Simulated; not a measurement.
Entries from a set of simulations; values are calculated unless marked as measured.

```cif
data_gdcr7
_symmetry_space_group_name_H-M 'P 1'
_symmetry_Int_Tables_number 1
_cell_length_a 4.9883
_cell_length_b 2.4942
_cell_length_c 24.3214
_cell_angle_alpha 90.000
_cell_angle_beta 90.000
_cell_angle_gamma 70.529
_cell_volume 285.29
loop_
_atom_site_label
_atom_site_type_symbol
_atom_site_fract_x
_atom_site_fract_y
_atom_site_fract_z
_atom_site_occupancy
Cr1 Cr 0.00000 0.00000 0.34949 1
Cr2 Cr 0.50000 0.00000 0.34949 1
Cr3 Cr 0.25000 0.50000 0.43322 1
Cr4 Cr 0.75000 0.50000 0.43322 1
Cr5 Cr 0.99627 0.98463 0.51109 1
Cr6 Cr 0.50373 0.01537 0.51109 1
Cr7 Cr 0.25000 0.50000 0.58333 1
Gd8 Gd 0.75000 0.50000 0.61612 1
_calc_subject 'Simulated STM of Cr(110)-(2x1)-Gd surface alloy'
_calc_method 'plane-wave DFT, LDA, built-in PAW; Tersoff-Hamann images (and 1 further level or step)'
_calc_program 'unnamed code'
_calc_settings_of_one_run 'cutoff 420 eV, 14×26×1 k-mesh, Fermi-Dirac occupations, smearing width 0.05 eV, collinear spin, surface Cr(110)-(2x1)-Gd surface alloy, biases (-0.1, -0.5, -1, 0.1, 0.5, 1) V, heights (2.5, 4) Å, starting moments 0 0 0 0 0 0 0 7 μB'
_calc_cost '3 runs, 23 min in all on 4 threads of Arm Neoverse V2, shared host (the runs of this entry)'
_calc_notes 'The run is spin-polarised, with a total moment of 6.99 μB a cell (absolute 7.32). The program’s warnings: xc potential rough in thin density. Windows of 0.1 eV or less hold few states of the mesh, so their images are sensitive to sampling. The in-plane cell was held at the value typed in, not relaxed. Spin-orbit coupling is left out, which matters for the bands of elements this heavy.'
_calc_work_function '3.29 eV'
_calc_filled_states_sample_bias_minus_0p1_v_setpoint_the_mean_density_at_2p5_a 'corrugation 0.087 Å, highest 1.2 Å off the nearest upper atom (Gd)'
_calc_filled_states_sample_bias_minus_0p1_v_setpoint_the_mean_density_at_4_a 'corrugation 0.012 Å, highest 1.2 Å off the nearest upper atom (Gd)'
_calc_filled_states_sample_bias_minus_0p5_v_setpoint_the_mean_density_at_2p5_a 'corrugation 0.25 Å, highest over Cr'
_calc_filled_states_sample_bias_minus_0p5_v_setpoint_the_mean_density_at_4_a 'corrugation 0.11 Å, highest over Cr'
_calc_filled_states_sample_bias_minus_1_v_setpoint_the_mean_density_at_2p5_a 'corrugation 0.15 Å, highest over Cr'
_calc_filled_states_sample_bias_minus_1_v_setpoint_the_mean_density_at_4_a 'corrugation 0.067 Å, highest over Cr'
_calc_empty_states_sample_bias_plus_0p1_v_setpoint_the_mean_density_at_2p5_a 'corrugation 0.28 Å, highest 1.2 Å off the nearest upper atom (Gd)'
_calc_empty_states_sample_bias_plus_0p1_v_setpoint_the_mean_density_at_4_a 'corrugation 0.090 Å, highest 1.2 Å off the nearest upper atom (Gd)'
_calc_empty_states_sample_bias_plus_0p5_v_setpoint_the_mean_density_at_2p5_a 'corrugation 0.50 Å, highest 1.2 Å off the nearest upper atom (Gd)'
_calc_empty_states_sample_bias_plus_0p5_v_setpoint_the_mean_density_at_4_a 'corrugation 0.15 Å, highest 1.2 Å off the nearest upper atom (Gd)'
_calc_empty_states_sample_bias_plus_1_v_setpoint_the_mean_density_at_2p5_a 'corrugation 0.78 Å, highest 1.2 Å off the nearest upper atom (Gd)'
_calc_empty_states_sample_bias_plus_1_v_setpoint_the_mean_density_at_4_a 'corrugation 0.25 Å, highest 1.2 Å off the nearest upper atom (Gd)'
```

[Logs are printed without paths, hosts, clocks, repeated set-up lines and the standing remarks that a program may print on its own settings, such as how far it seeks lower states.]

[Hosts, paths, dates, database ids (printed as entryN), source tags and the programs' standing remarks are cut or masked in the printed files.]
